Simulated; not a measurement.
# BeSe (model cell, started as CsCl type): a soft mode frozen in, part 2 of 3

Aim: this structure of BeSe (model cell, started as CsCl type) is to be tested for unstable modes, and one is followed downhill.

DFT PBEsol, scalar-relativistic, plane waves, PAW; PAW set soft_1.

So far, highest frequency on the path or at a solved wavevector (cm⁻¹): step 2 (response at finite wavevector) 169. Also lowest frequency on the path (cm⁻¹): step 2 -295.

The structure was built from a prototype and need not be the compound's stable phase.

### 4. The mode frozen in, largest atomic shift 0.6 Å

The atoms are moved along the unstable eigenvector, the largest shift by 0.6 Å, with the cell fixed.

input.yaml

```yaml
crystal:
  lattice:
    - [-3.0656535084, 0.0, 0.0]
    - [0.0, -3.0656535084, -3.0656535084]
    - [0.0, -3.0656535084, 3.0656535084]
  atoms:
    - { symbol: Be, position: [0.0, 0.5, 0.5] }
    - { symbol: Be, position: [0.0, 0.0, 0.0] }
    - { symbol: Se, position: [0.6957168344, 0.0, 0.5] }
    - { symbol: Se, position: [0.3042831656, 0.5, 0.0] }
kpoints:
  mp_grid: { grid: [14, 10, 10] }
hamiltonian:
  xc: pbesol
  pseudopotentials: { kind: paw, paw: { folder: soft_1 }, xc_functional: pbe }
scf:
  occupations: { method: methfessel_paxton, width: 0.2 }
output:
  forces: true
  stress: true
  eigenvalues: true
```

Run with:

```
dft run input.yaml --threads 4 --pin off --max-ram 10240MiB --backend cpu --events-out ev --progress --plain --runs-dir out
```

Numbers of over 12 decimals in the logs are rounded to 6 here.

The log of the run:

```text
[...]
Crystal: 4 atoms, lattice volume = 57.623 Å³
Basis set: ecut = 420 eV, 1139 PW (Γ), exchange–correlation on 48×60×60 points (8 copies of the dense FFT grid, shifted against one another)
Bands: 22, of which v1, the nominal top of the filled ones, is band 18 counted from 1 (17 counted from 0)
Symmetry: 16 space group operations
[...]
k-points: 168 of 1400
[...]
--- Band table (eV; the first three rows and the last of 168) ---
  k-point 0: bands = [... 14 lower, 8.2048, 8.2048, 8.3952, 9.6937, 11.2113, 12.0653, 13.9171, 15.4282]
  k-point 1: bands = [... 14 lower, 7.8645, 7.9775, 8.6456, 9.7341, 11.2007, 12.5093, 13.9164, 15.7461]
  k-point 2: bands = [... 14 lower, 7.1317, 7.4050, 9.3454, 9.8477, 11.1488, 13.5442, 13.9711, 16.0479]
  k-point 167: bands = [... 14 lower, 4.7004, 4.7004, 5.6661, 5.6661, 15.6594, 15.6594, 16.1737, 16.1737]
[key lines of the parts left out:]
SCF converged after 7 iterations
Free energy (F): -11029.367212 eV
Fermi energy:    10.382549 eV
P = ⅓ Tr σ = 2.5915 GPa (25.915 kbar)
```

Run time: 2 s. Hardware: 4 threads of Intel Xeon Platinum 8488C (Sapphire Rapids), shared host; peak memory 0.51 GiB; 7.2 s of CPU time.

Numbers from this step:

| Item | Value |
| --- | --- |
| pressure | 2.591 GPa |
| energy from the undistorted cell | -517.1 meV/atom |

The energy, extrapolated to zero smearing, is -517.09 meV/atom against the undistorted cell.

The run ends at a pressure of 2.59 GPa, with forces up to 0.67 eV/Å.

### 5. Energy along the mode, all amplitudes (two of the runs are shown above)

An imaginary frequency means negative curvature, so the energy should fall and then rise again as anharmonic terms take over.

Numbers from this step:

```
depth at the lowest point sampled  : 517.1 meV/atom
largest atomic shift at that point : 0.6 Å
```

The energy from the parent by largest atomic shift:

```csv
largest atomic shift (Å),energy from the parent (meV/atom)
0.000,0
0.040,-9.68
0.080,-36.6
0.140,-99.9
0.220,-198
0.320,-313
0.450,-432
0.600,-517
```

Displacement at unit largest shift by atom:

```csv
atom,x (Å),y (Å),z (Å),size
Be1,0.00,0.00,0.00,0.00
Be2,0.00,0.00,0.00,0.00
Se3,-1.00,0.00,0.00,1.00
Se4,1.00,0.00,0.00,1.00
```

The lowest of the steps tried is the last one, at 0.6 Å, 517 meV/atom below the parent; the bottom of the well need not coincide with a step.

### 6. Relaxing from the distorted cell

Starting from the lowest point found, all atoms and the cell are let go, so that strain and other modes of the same symmetry can join in.

Changes to input.yaml since step 4:

```diff
@@ -21 +21,6 @@
   eigenvalues: true
+relax:
+  adjacent_minimum: "off"
+  f_tol: 0.002
+  max_steps: 120
+  cell: { stress_tol: 0.03 }
```

The log of the run:

```text
[...]
Crystal: 4 atoms, lattice volume = 57.623 Å³
Basis set: ecut = 420 eV, 1139 PW (Γ), exchange–correlation on 48×60×60 points (8 copies of the dense FFT grid, shifted against one another)
Bands: 22, of which v1, the nominal top of the filled ones, is band 18 counted from 1 (17 counted from 0)
Symmetry: 16 space group operations
[...]
k-points: 168 of 1400
[...]
SCF iter   1: F=—  HF=-11029.417947 eV  |F-HF|=—  |Δ(HF+E_count)|=         —  Δρ=2.68e-2  dr2=2.68e-1  ethr=3.10e-3  ⟨swp⟩=6.5  Hψ=16414  notcnv=0
[...]
SCF iter   7: F=-11029.367212 eV  HF=-11029.367212 eV  |F-HF|=8.94e-9  |Δ(HF+E_count)|=   3.86e-8  S|Δr|=    0.00e0  Δρ=8.14e-6  dr2=3.88e-8  ethr=2.78e-10  ⟨swp⟩=5.3  Hψ=16954  notcnv=0
SCF 1 converged in 7 iterations: F = -11029.367212 eV  dr2 = 3.88e-8
[...]
relax step   1: F+E_penalty+E_count = -11029.36721188 eV  Δ(F+E_penalty+E_count) = +0.000e0 eV  max|allowed force component| = 6.693e-1 eV/Å  Δτ_max = 0.0000 Å  P = +2.591 GPa  Ω = 57.623 Å³  (7 SCF iters, dr2 threshold 1.00e-7 eV, accepted)
Crystal: 4 atoms, lattice volume = 59.524 Å³
Basis set: ecut = 420 eV, 1131 PW (Γ), exchange–correlation on 48×60×60 points (8 copies of the dense FFT grid, shifted against one another)
[...]
SCF iter   6: F=-11029.734476 eV  HF=-11029.734476 eV  |F-HF|=6.06e-8  |Δ(HF+E_count)|=   8.78e-7  S|Δr|=    0.00e0  Δρ=1.90e-5  dr2=1.85e-7  ethr=1.11e-9  ⟨swp⟩=4.7  Hψ=19011  notcnv=0
SCF 2 converged in 6 iterations: F = -11029.734476 eV  dr2 = 1.85e-7
relax step   2: F+E_penalty+E_count = -11029.73447602 eV  Δ(F+E_penalty+E_count) = -3.673e-1 eV  max|allowed force component| = 2.541e-1 eV/Å  Δτ_max = 0.0645 Å  P = +1.598 GPa  Ω = 59.524 Å³  energy of the carried Pulay correction = -2.168e-4 eV  (6 SCF iters, dr2 threshold 4.00e-7 eV, accepted)
Crystal: 4 atoms, lattice volume = 59.852 Å³
Basis set: ecut = 420 eV, 1143 PW (Γ), exchange–correlation on 48×60×60 points (8 copies of the dense FFT grid, shifted against one another)
[...]
SCF iter   6: F=-11030.073716 eV  HF=-11030.073716 eV  |F-HF|=4.62e-8  |Δ(HF+E_count)|=   1.26e-6  S|Δr|=    0.00e0  Δρ=1.76e-5  dr2=1.97e-7  ethr=1.11e-9  ⟨swp⟩=5.0  Hψ=22477  notcnv=0
SCF 3 converged in 6 iterations: F = -11030.073716 eV  dr2 = 1.97e-7
relax step   3: F+E_penalty+E_count = -11030.07371581 eV  Δ(F+E_penalty+E_count) = -3.392e-1 eV  max|allowed force component| = 1.026e-1 eV/Å  Δτ_max = 0.0002 Å  P = +2.356 GPa  Ω = 59.852 Å³  energy of the carried Pulay correction = -2.535e-4 eV  (6 SCF iters, dr2 threshold 4.00e-7 eV, accepted)
[... from here on, the SCF cycles and remarks between the steps are left out ...]
relax step   4: F+E_penalty+E_count = -11030.35130840 eV  Δ(F+E_penalty+E_count) = -2.776e-1 eV  max|allowed force component| = 3.451e-3 eV/Å  Δτ_max = 0.0013 Å  P = +2.098 GPa  Ω = 60.636 Å³  energy of the carried Pulay correction = -3.405e-4 eV  (6 SCF iters, dr2 threshold 4.00e-7 eV, accepted)
relax step   5: F+E_penalty+E_count = -11030.60803509 eV  Δ(F+E_penalty+E_count) = -2.567e-1 eV  max|allowed force component| = 2.874e-2 eV/Å  Δτ_max = 0.0148 Å  P = +1.878 GPa  Ω = 61.015 Å³  energy of the carried Pulay correction = -3.821e-4 eV  (6 SCF iters, dr2 threshold 4.00e-7 eV, accepted)
relax step   6: F+E_penalty+E_count = -11030.81264808 eV  Δ(F+E_penalty+E_count) = -2.046e-1 eV  max|allowed force component| = 5.853e-2 eV/Å  Δτ_max = 0.0009 Å  P = +1.962 GPa  Ω = 61.237 Å³  energy of the carried Pulay correction = -4.063e-4 eV  (6 SCF iters, dr2 threshold 4.00e-7 eV, accepted)
relax step   7: F+E_penalty+E_count = -11030.96640132 eV  Δ(F+E_penalty+E_count) = -1.538e-1 eV  max|allowed force component| = 2.453e-4 eV/Å  Δτ_max = 0.0132 Å  P = +1.149 GPa  Ω = 62.221 Å³  energy of the carried Pulay correction = -5.128e-4 eV  (5 SCF iters, dr2 threshold 4.00e-7 eV, accepted)
relax step   8: F+E_penalty+E_count = -11031.08380465 eV  Δ(F+E_penalty+E_count) = -1.174e-1 eV  max|allowed force component| = 2.530e-1 eV/Å  Δτ_max = 0.0151 Å  P = +1.361 GPa  Ω = 61.592 Å³  energy of the carried Pulay correction = -4.450e-4 eV  (6 SCF iters, dr2 threshold 4.00e-7 eV, accepted)
relax step   9: F+E_penalty+E_count = -11031.15899619 eV  Δ(F+E_penalty+E_count) = -7.519e-2 eV  max|allowed force component| = 9.821e-2 eV/Å  Δτ_max = 0.0165 Å  P = +1.238 GPa  Ω = 61.821 Å³  energy of the carried Pulay correction = -4.697e-4 eV  (5 SCF iters, dr2 threshold 4.00e-7 eV, accepted)
relax step  10: F+E_penalty+E_count = -11031.18077962 eV  Δ(F+E_penalty+E_count) = -2.178e-2 eV  max|allowed force component| = 1.972e-2 eV/Å  Δτ_max = 0.0173 Å  P = -0.540 GPa  Ω = 63.017 Å³  energy of the carried Pulay correction = -5.976e-4 eV  (5 SCF iters, dr2 threshold 4.00e-7 eV, accepted)
relax step  11: F+E_penalty+E_count = -11031.18145123 eV  Δ(F+E_penalty+E_count) = -6.716e-4 eV  max|allowed force component| = 4.622e-4 eV/Å  Δτ_max = 0.0016 Å  P = +0.032 GPa  Ω = 62.640 Å³  energy of the carried Pulay correction = -5.576e-4 eV  (4 SCF iters, dr2 threshold 4.00e-7 eV, accepted)
relax step  12: F+E_penalty+E_count = -11031.18145113 eV  Δ(F+E_penalty+E_count) = +9.835e-8 eV  max|allowed force component| = 8.993e-5 eV/Å  Δτ_max = 0.0002 Å  P = -0.001 GPa  Ω = 62.664 Å³  energy of the carried Pulay correction = -5.602e-4 eV  (4 SCF iters, dr2 threshold 3.33e-9 eV, accepted)
relax step  13: F+E_penalty+E_count = -11031.42438236 eV  Δ(F+E_penalty+E_count) = -2.429e-1 eV  max|allowed force component| = 4.786e-3 eV/Å  Δτ_max = 0.0000 Å  P = +3.303 GPa  Ω = 62.664 Å³  stress off target by 9.03e0 GPa  SCF on the basis re-selected at this cell (its energy is not comparable with the rows above)  (9 SCF iters)
relax step  14: F+E_penalty+E_count = -11031.53529867 eV  Δ(F+E_penalty+E_count) = -1.109e-1 eV  max|allowed force component| = 1.156e-2 eV/Å  Δτ_max = 0.0117 Å  P = +2.854 GPa  Ω = 63.534 Å³  energy of the carried Pulay correction = -1.071e-4 eV  (5 SCF iters, dr2 threshold 4.00e-7 eV, accepted)
relax step  15: F+E_penalty+E_count = -11031.62847378 eV  Δ(F+E_penalty+E_count) = -9.318e-2 eV  max|allowed force component| = 1.017e-2 eV/Å  Δτ_max = 0.0146 Å  P = +2.081 GPa  Ω = 64.802 Å³  energy of the carried Pulay correction = -2.502e-4 eV  (5 SCF iters, dr2 threshold 4.00e-7 eV, accepted)
relax step  16: F+E_penalty+E_count = -11031.70348606 eV  Δ(F+E_penalty+E_count) = -7.501e-2 eV  max|allowed force component| = 2.159e-2 eV/Å  Δτ_max = 0.0134 Å  P = +1.596 GPa  Ω = 65.879 Å³  energy of the carried Pulay correction = -3.736e-4 eV  (5 SCF iters, dr2 threshold 4.00e-7 eV, accepted)
relax step  17: F+E_penalty+E_count = -11031.76213260 eV  Δ(F+E_penalty+E_count) = -5.865e-2 eV  max|allowed force component| = 4.194e-3 eV/Å  Δτ_max = 0.0163 Å  P = +1.255 GPa  Ω = 67.078 Å³  energy of the carried Pulay correction = -5.071e-4 eV  (5 SCF iters, dr2 threshold 4.00e-7 eV, accepted)
relax step  18: F+E_penalty+E_count = -11031.80296184 eV  Δ(F+E_penalty+E_count) = -4.083e-2 eV  max|allowed force component| = 5.193e-2 eV/Å  Δτ_max = 0.0134 Å  P = +0.680 GPa  Ω = 68.391 Å³  energy of the carried Pulay correction = -6.488e-4 eV  (5 SCF iters, dr2 threshold 4.00e-7 eV, accepted)
relax step  19: F+E_penalty+E_count = -11031.82244135 eV  Δ(F+E_penalty+E_count) = -1.948e-2 eV  max|allowed force component| = 1.977e-1 eV/Å  Δτ_max = 0.0302 Å  P = +0.633 GPa  Ω = 70.490 Å³  energy of the carried Pulay correction = -8.552e-4 eV  (5 SCF iters, dr2 threshold 4.00e-7 eV, accepted)
relax step  20: F+E_penalty+E_count = -11031.83638653 eV  Δ(F+E_penalty+E_count) = -1.395e-2 eV  max|allowed force component| = 7.082e-3 eV/Å  Δτ_max = 0.0062 Å  P = +0.035 GPa  Ω = 71.473 Å³  energy of the carried Pulay correction = -9.642e-4 eV  (5 SCF iters, dr2 threshold 4.00e-7 eV, accepted)
relax step  21: F+E_penalty+E_count = -11031.83649063 eV  Δ(F+E_penalty+E_count) = -1.041e-4 eV  max|allowed force component| = 1.327e-3 eV/Å  Δτ_max = 0.0029 Å  P = -0.036 GPa  Ω = 71.748 Å³  energy of the carried Pulay correction = -9.924e-4 eV  (4 SCF iters, dr2 threshold 9.35e-8 eV, accepted)
relax step  22: F+E_penalty+E_count = -11031.83652970 eV  Δ(F+E_penalty+E_count) = -3.908e-5 eV  max|allowed force component| = 5.380e-4 eV/Å  Δτ_max = 0.0011 Å  P = +0.005 GPa  Ω = 71.632 Å³  energy of the carried Pulay correction = -9.811e-4 eV  (5 SCF iters, dr2 threshold 1.65e-8 eV, accepted)
relax step  23: F+E_penalty+E_count = -11031.85822028 eV  Δ(F+E_penalty+E_count) = -2.169e-2 eV  max|allowed force component| = 1.404e-4 eV/Å  Δτ_max = 0.0000 Å  P = +0.417 GPa  Ω = 71.632 Å³  stress off target by 1.09e0 GPa  SCF on the basis re-selected at this cell (its energy is not comparable with the rows above)  (9 SCF iters)
relax step  24: F+E_penalty+E_count = -11031.86722362 eV  Δ(F+E_penalty+E_count) = -9.003e-3 eV  max|allowed force component| = 6.097e-3 eV/Å  Δτ_max = 0.0163 Å  P = +0.279 GPa  Ω = 73.195 Å³  energy of the carried Pulay correction = -1.532e-4 eV  (5 SCF iters, dr2 threshold 4.00e-7 eV, accepted)
relax step  25: F+E_penalty+E_count = -11031.87164430 eV  Δ(F+E_penalty+E_count) = -4.421e-3 eV  max|allowed force component| = 7.154e-3 eV/Å  Δτ_max = 0.0174 Å  P = +0.136 GPa  Ω = 74.994 Å³  energy of the carried Pulay correction = -3.560e-4 eV  (6 SCF iters, dr2 threshold 4.00e-7 eV, accepted)
relax step  26: F+E_penalty+E_count = -11031.87239165 eV  Δ(F+E_penalty+E_count) = -7.473e-4 eV  max|allowed force component| = 7.569e-3 eV/Å  Δτ_max = 0.0095 Å  P = +0.060 GPa  Ω = 76.029 Å³  energy of the carried Pulay correction = -4.869e-4 eV  (6 SCF iters, dr2 threshold 1.58e-7 eV, accepted)
relax step  27: F+E_penalty+E_count = -11031.87243816 eV  Δ(F+E_penalty+E_count) = -4.652e-5 eV  max|allowed force component| = 1.868e-3 eV/Å  Δτ_max = 0.0035 Å  P = +0.008 GPa  Ω = 76.457 Å³  energy of the carried Pulay correction = -5.444e-4 eV  (6 SCF iters, dr2 threshold 2.75e-8 eV, accepted)
relax step  28: F+E_penalty+E_count = -11031.87242339 eV  Δ(F+E_penalty+E_count) = +1.477e-5 eV  max|allowed force component| = 2.669e-3 eV/Å  Δτ_max = 0.0012 Å  P = -0.001 GPa  Ω = 76.587 Å³  energy of the carried Pulay correction = -5.620e-4 eV  (7 SCF iters, accepted)
relax step  29: F+E_penalty+E_count = -11031.87242732 eV  Δ(F+E_penalty+E_count) = -3.935e-6 eV  max|allowed force component| = 8.549e-5 eV/Å  Δτ_max = 0.0002 Å  P = -0.000 GPa  Ω = 76.568 Å³  energy of the carried Pulay correction = -5.595e-4 eV  (5 SCF iters, dr2 threshold 4.45e-10 eV, accepted)
[...]
SCF iter   9: F=-11031.873136 eV  HF=-11031.873136 eV  |F-HF|=0.00e0  |Δ(HF+E_count)|=  1.09e-11  S|Δr|=    0.00e0  Δρ=1.61e-8  dr2=7.07e-13  ethr=1.00e-12  ⟨swp⟩=5.5  Hψ=14950  notcnv=0
[...]
SCF 30 converged in 9 iterations: F = -11031.873136 eV  dr2 = 7.07e-13
relax step  30: F+E_penalty+E_count = -11031.87313641 eV  Δ(F+E_penalty+E_count) = -7.091e-4 eV  max|allowed force component| = 3.085e-4 eV/Å  Δτ_max = 0.0000 Å  P = +0.001 GPa  Ω = 76.568 Å³  stress off target by 1.36e-2 GPa  SCF on the basis re-selected at this cell (its energy is not comparable with the rows above)  (9 SCF iters)
[...]
SCF converged after 9 iterations
[...]
Free energy (F): -11031.873136 eV
[...]
Internal energy: -11031.873136 eV  (E = F + TS)
E sigma→0 (E₀):  -11031.873136 eV
Fermi energy:    6.492256 eV
Step filling:    the computed levels leave a gap of 2.6742 eV = 13.4 smearing widths at the electron count; against every level under it full and every level over it empty, smearing changes F+E_penalty+E_count by +1.17e-20 meV and its σ→0 estimate by -2.56e-19 meV
[...]
--- Forces (eV/Å), atoms counted from 1 ---
  atom   1  Be    -0.00000000     0.00000000    -0.00000000
  atom   2  Be     0.00000000    -0.00000000     0.00000000
  atom   3  Se    -0.00030849    -0.00000000     0.00000000
  atom   4  Se     0.00030849     0.00000000    -0.00000000
  max |Σ_I F_I| component: 1.08e-18 eV/Å
--- Stress (GPa, compression-positive) ---
        0.013565      -0.000000      -0.000000
       -0.000000      -0.005084      -0.000000
       -0.000000      -0.000000      -0.005084
  P = ⅓ Tr σ = 0.0011 GPa (0.011 kbar)
--- Band table (eV; the first three rows and the last of 168) ---
  k-point 0: bands = [... 14 lower, 2.3308, 4.7809, 5.1459, 5.1459, 7.8201, 9.1049, 9.2995, 9.8526]
  k-point 1: bands = [... 14 lower, 2.4138, 4.5499, 4.7901, 5.1301, 8.1308, 9.4488, 9.5720, 10.3275]
  k-point 2: bands = [... 14 lower, 2.6571, 3.4541, 4.5940, 5.0591, 8.6016, 9.8692, 10.5951, 11.3388]
  k-point 167: bands = [... 14 lower, 1.8213, 1.8213, 2.1710, 2.1710, 9.6417, 9.6417, 11.6711, 11.6711]
--- Relaxed structure (27 steps of the walk, 27 accepted, 3 SCFs on fresh bases) ---
  F+E_penalty+E_count = -11031.87313641 eV   max|allowed force component| = 3.085e-4 eV/Å   (the final SCF, on the basis selected at the relaxed cell)
  cell:  # Å, volume = 76.5676 Å³
    - [-5.907761, 0, 0]
    - [0, -2.545635, -2.545635]
    - [0, -2.545635, 2.545635]
  atoms:
    - { symbol: Be, position: [-1.6401030191848691e-18, 0.5, 0.5] }
    - { symbol: Be, position: [-1.6401030191848691e-18, 0, 0] }
    - { symbol: Se, position: [0.771736, 0.0, 0.5] }
    - { symbol: Se, position: [0.228264, 0.5, 0.0] }
```

Run time: 82 s. Hardware: 4 threads; peak memory 0.6 GiB.

Relaxation path (22 of 30):

```csv
step,energy less that of the first step (eV),largest force component (eV/Å),pressure (GPa),volume (Å³)
1,0.0000,0.6693,2.59,57.62
2,-0.3673,0.2541,1.60,59.52
4,-0.9841,0.0035,2.10,60.64
5,-1.2408,0.0287,1.88,61.01
7,-1.5992,0.0002,1.15,62.22
8,-1.7166,0.2530,1.36,61.59
9,-1.7918,0.0982,1.24,61.82
11,-1.8142,0.0005,0.03,62.64
12,-1.8142,0.0001,0.00,62.66
13*,-2.0572,0.0048,3.30,62.66
15,-2.2613,0.0102,2.08,64.80
16,-2.3363,0.0216,1.60,65.88
18,-2.4358,0.0519,0.68,68.39
19,-2.4552,0.1977,0.63,70.49
20,-2.4692,0.0071,0.03,71.47
22,-2.4693,0.0005,0.01,71.63
23*,-2.4910,0.0001,0.42,71.63
24,-2.5000,0.0061,0.28,73.20
26,-2.5052,0.0076,0.06,76.03
27,-2.5052,0.0019,0.01,76.46
29,-2.5052,0.0001,0.00,76.57
30*,-2.5059,0.0003,0.00,76.57
```

Relaxation steps marked * repeat the geometry before them on a plane-wave basis chosen anew for their cell, so energy and pressure can jump there. Other such steps can lie between the rows shown.

The run keeps the 16 symmetry operations that it works with, so distortions that break them were not tested.

```csv
cell as run,before,after,change
a (Å),3.066,5.908,+92.7 %
b (Å),4.335,3.600,-17.0 %
c (Å),4.335,3.600,-17.0 %
volume (Å³/atom),14.41,19.14,+32.9 %
```

The atoms that moved most (Å, as changes of fractional coordinates times the final cell):

```csv
atom,dx,dy,dz,length
Se3,-0.449,0.000,0.000,0.449
Se4,0.449,0.000,0.000,0.449
```

Final coordinates:

```cif
data_structure
_symmetry_space_group_name_H-M 'P 1'
_symmetry_Int_Tables_number 1
_cell_length_a 5.9078
_cell_length_b 3.6001
_cell_length_c 3.6001
_cell_angle_alpha 90.000
_cell_angle_beta 90.000
_cell_angle_gamma 90.000
_cell_volume 76.57
loop_
_atom_site_label
_atom_site_type_symbol
_atom_site_fract_x
_atom_site_fract_y
_atom_site_fract_z
_atom_site_occupancy
Be1 Be 0.00000 0.50000 0.50000 1
Be2 Be 0.00000 0.00000 0.00000 1
Se3 Se 0.77174 0.00000 0.50000 1
Se4 Se 0.22826 0.50000 0.00000 1
```

Numbers from this step:

| Item | Value |
| --- | --- |
| pressure | 0.001133 GPa |
| gap on the k-mesh | 2.674 eV |
| volume per atom | 19.14 Å³ |

The distorted start has space group P4/nmm; the relaxation ends in P4/nmm.

### 7. The new phase in its own primitive cell

The relaxed structure is symmetrised, reduced to its primitive cell and relaxed tightly, as its phonons need.

input.yaml, the sections that differ from step 6:

```yaml
crystal:
  lattice:
    - [3.6000714492, 0.0, 0.0]
    - [0.0, 3.6000714492, 0.0]
    - [0.0, 0.0, 5.9077612935]
  atoms:
    - { symbol: Be, position: [0.5, 0.5, 0.0] }
    - { symbol: Be, position: [0.0, 0.0, 0.0] }
    - { symbol: Se, position: [0.0, 0.5, 0.7717355342] }
    - { symbol: Se, position: [0.5, 0.0, 0.2282644658] }
kpoints:
  mp_grid: { grid: [6, 6, 4] }
scf:
  occupations: { method: fixed }
relax:
  adjacent_minimum: "off"
  f_tol: 0.001
  max_steps: 60
  cell: { stress_tol: 0.01 }
# hamiltonian, output: as in step 6
```

The log of the run:

```text
[...]
Crystal: 4 atoms, lattice volume = 76.568 Å³
Basis set: ecut = 420 eV, 1491 PW (Γ), exchange–correlation on 50×50×80 points (8 copies of the dense FFT grid, shifted against one another)
Bands: 22, of which v1, the nominal top of the filled ones, is band 18 counted from 1 (17 counted from 0)
Symmetry: 16 space group operations
[...]
k-points: 30 of 144
[...]
--- Relaxed structure (3 steps of the walk, 3 accepted, 1 SCFs on fresh bases) ---
[...]
cell:  # Å, volume = 76.6613 Å³
    - [3.601771, 0, 0.0]
    - [0, 3.601771, 0.0]
    - [0.0, 0.0, 5.909409]
  atoms:
    - { symbol: Be, position: [0.500000, 0.500000, 0] }
    - { symbol: Be, position: [0, 0, 0] }
    - { symbol: Se, position: [0, 0.500000, 0.771981] }
    - { symbol: Se, position: [0.500000, 0, 0.228019] }
[key lines of the parts left out:]
SCF converged after 6 iterations
Free energy (F): -11031.868565 eV
Fermi energy:    5.130199 eV
P = ⅓ Tr σ = 0.0047 GPa (0.047 kbar)
```

Elapsed: 3.5 s, on 4 threads; peak memory 0.46 GiB; 12 s of CPU time.

Little changed from the start: no atom moved by 0.005 Å and no cell edge by 0.1 %.

A gap read on the k-mesh alone can miss the band edges.

Numbers from this step:

* pressure: 0.004748 GPa
* gap on the k-mesh: 2.676 eV
* volume per atom: 19.17 Å³
* direct gap on mesh: 2.676 eV

The largest force component left is 0.68 meV/Å and the pressure is 0.005 GPa, within the tolerances set. The cell now holds 19.17 Å³/atom.

(Continued in part 3 of 3.)

[Logs are printed without paths, hosts, clocks, repeated set-up lines and the standing remarks that a program may print on its own settings, such as how far it seeks lower states.]

[Hosts, paths, dates, database ids (printed as entryN), source tags and the programs' standing remarks are cut or masked in the printed files.]
